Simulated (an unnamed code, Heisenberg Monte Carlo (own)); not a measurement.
# From J_ij to an ordering temperature, by hand: 1 ML Ni on Rh(111), fcc site, 2 substrate layers

Task: from a short table of exchange couplings for 1 ML Ni on Rh(111), fcc site, 2 substrate layers, derive the molecular field and what follows from it.

Main program and level: unnamed code; PBEsol; plane-wave spin-polarised DFT, collinear, PAW, exchange couplings from one run's states; PAW set soft_1.

In doubt: couplings from runs with rigid moments are approximate, which bears on exchange couplings and what follows from them.

## Step 1: The structure

The cell holds 3 atoms: 2 Rh and 1 Ni. Its edges and angles: a = 2.684 Å, b = 2.684 Å, c = 18.257 Å, α = 90.0°, β = 90.0°, γ = 120.0°. pseudomorphic film on a typed substrate lattice, hard-sphere layer spacings, unrelaxed, 14 A of vacuum. Vacuum lies along c.

## Step 2: Given

Input file input.yaml:

```yaml
crystal:
  lattice:
    - [2.683965, 0.0, 0.0]
    - [-1.341983, 2.324382, 0.0]
    - [0.0, 0.0, 18.256736]
  atoms:
    - { symbol: Rh, position: [0.0, 0.0, 0.38342] }
    - { symbol: Rh, position: [0.666667, 0.333333, 0.503455] }
    - { symbol: Ni, position: [0.333333, 0.666667, 0.61658], spin: 0.7 }
magnetization:
  spin_polarized: true
kpoints:
  mp_grid: { grid: [14, 14, 1] }
  band_path:
    path:
      - [0.0, 0.0, 0.0]
      - [0.4999999665, -7.95e-08, 0.0]
      - [0.333333311, 0.3333332762, 0.0]
      - [0.0, 0.0, 0.0]
    npoints: 11
hamiltonian:
  xc: pbesol
  pseudopotentials: { kind: paw, paw: { folder: soft_1 }, xc_functional: pbe }
scf:
  occupations: { method: fermi_dirac, width: 0.1 }
  lower_state_search: "off"
output:
  write_bands: true
  eigenstates:
    nscf_kmesh: { grid: [22, 22, 1] }
    top_band: c52
    exchange_couplings: { magnetic: [{ species: Ni }] }
checkpoint:
  read: ground.run
```

Run with:

```sh
dft run input.yaml --threads 4 --pin off --max-ram 8192MiB --backend cpu --events-out ev --progress --plain --runs-dir out
```

Numbers of over 12 decimals in the logs are rounded to 6 here.

Output:

```text
[...]
k-point 0 ↑: bands = [... 22 lower, 1.7964, 2.6221, 2.6221, 3.0555, 3.0555, 3.2477, 3.9595, 3.9595, ... 2 higher]
  k-point 1 ↑: bands = [... 22 lower, 1.8489, 2.4586, 2.5881, 2.7710, 3.0469, 3.3260, 3.8489, 3.9657, ... 2 higher]
  k-point 2 ↑: bands = [... 22 lower, 2.0304, 2.1352, 2.4660, 2.5341, 3.0327, 3.0761, 3.9758, 4.5209, ... 2 higher]
  k-point 23 ↓: bands = [... 22 lower, 2.7404, 3.1528, 3.7035, 3.8611, 4.1449, 8.5629, 9.2783, 10.6216, ... 2 higher]
[key lines of the parts left out:]
SCF converged after 3 iterations
Magnetization: 1.0263 μB (26.5132 up, 25.4868 down)
Free energy (F): -18480.527274 eV
Fermi energy:    3.735858 eV
```

Run time: 3.2 min. Hardware: 4 threads of Arm Neoverse V2, shared host; peak memory 2 GiB.

This run about the ferromagnetic state, at constrained moments, gave the couplings below. The convention is E = −Σ J_ij e_i·e_j over ordered pairs of unit vectors, so every pair counts twice and J > 0 favours parallel moments. The Ni atoms that carry the moments see the same couplings, so one of them stands for all; s is +1 for neighbours whose moment is parallel in this state and −1 for opposed ones.

```csv
distance (Å),neighbours z,s,J (meV)
2.68,6,+1,6.04
4.65,6,+1,-0.225
5.37,6,+1,0.553
```

Shells beyond 5.37 Å are left out: from this cut on the running sum stays, over the next shells, within 2.5 % of the sum out to 7.1 Å, so closeness to the program's value is partly built in; the exercise shows the formula.

## Step 3: Mean-field temperature

In mean field each spin sees h = 2 J₀ m along its own direction, with J₀ = Σ z s J (the 2 comes from counting each pair twice). For classical unit spins m = coth x − 1/x with x = h/k_BT, which is x/3 for small x, so order sets in at k_BT = 2 J₀/3.

| distance (Å) | z × s × J | term (meV) | running J₀ (meV) | 2 J₀/3k_B (K) |
| --- | --- | --- | --- | --- |
| 2.68 | 6 × (+1) × (6.04) | 36.2 | 36.2 | 280 |
| 4.65 | 6 × (+1) × (-0.225) | -1.35 | 34.9 | 270 |
| 5.37 | 6 × (+1) × (0.553) | 3.32 | 38.2 | 296 |

With k_B = 0.08617 meV/K: T = 2 × 38.21 / (3 × 0.08617) = 296 K. The program, summing all shells, gives 297 K.

## Step 4: Spin waves

A small precession e_i ∝ exp(iq·R_i) about the ferromagnet obeys ħω(q) = (2g/μ)[J(0) − J(q)], without damping, with g = 2, μ = 1.021 the moment in Bohr magnetons that a rotation carries, and J(q) = Σ J cos(q·R). At the point K, q = (0.333, 0.333, 0.000) in fractions of the reciprocal vectors:

| distance (Å) | z | Σ cos(q·R) | (z − Σ cos) × J (meV) |
| --- | --- | --- | --- |
| 2.68 | 6 | -3.00 | 54.4 |
| 4.65 | 6 | 6.00 | -1.8e-7 |
| 5.37 | 6 | -3.00 | 4.98 |

The sum is 59.3 meV, so ħω = 4 × 59.34 / 1.021 = 233 meV. The program's branch has 231 meV there.

## Step 5: What came out

```json
{
  "J₀ from the table": "38.2 meV",
  "mean-field temperature by hand": "296 K",
  "mean-field temperature of the program": "297 K",
  "magnon at K, by hand and by the program": "233 and 231 meV"
}
```

What this shows: The table gives J₀ = 38.2 meV and a mean-field temperature of 296 K, 0.39 % from the program's value. Summed by distance, the neighbours at 2.68 Å support the order most, with 36.2 meV.

**Limits.** Isotropic couplings in fewer than three dimensions give no order above 0 K, so the mean-field number is a scale of the couplings and no transition. In sibling runs with other settings (the kind of rotation and strain; 1 of 5 at rigid moments) the mean-field temperature, where this order stays the lowest by its couplings, runs from 222 to 298 K. This exercise is set only for crystals whose listed pairs give the program's mean-field value within 4 %, so that agreement is no test of the method. Temperatures are for classical spins of fixed length. Moments collapsed or turned in other starts, so a Heisenberg model is a rough guide here. The program's own search for lower states was off in the run that this rests on.

[Logs and program files are shortened in this print: banners, set-up blocks, solver, clock and traceback lines can be left out without a mark of their own.]

[Logs are printed without paths, hosts, clocks, repeated set-up lines and the standing remarks that a program may print on its own settings, such as how far it seeks lower states.]

[Hosts, paths, dates, database ids (printed as entryN), source tags and the programs' standing remarks are cut or masked in the printed files.]

[Where a cell is said to come from a database of computed structures, the database is the Materials Project.]
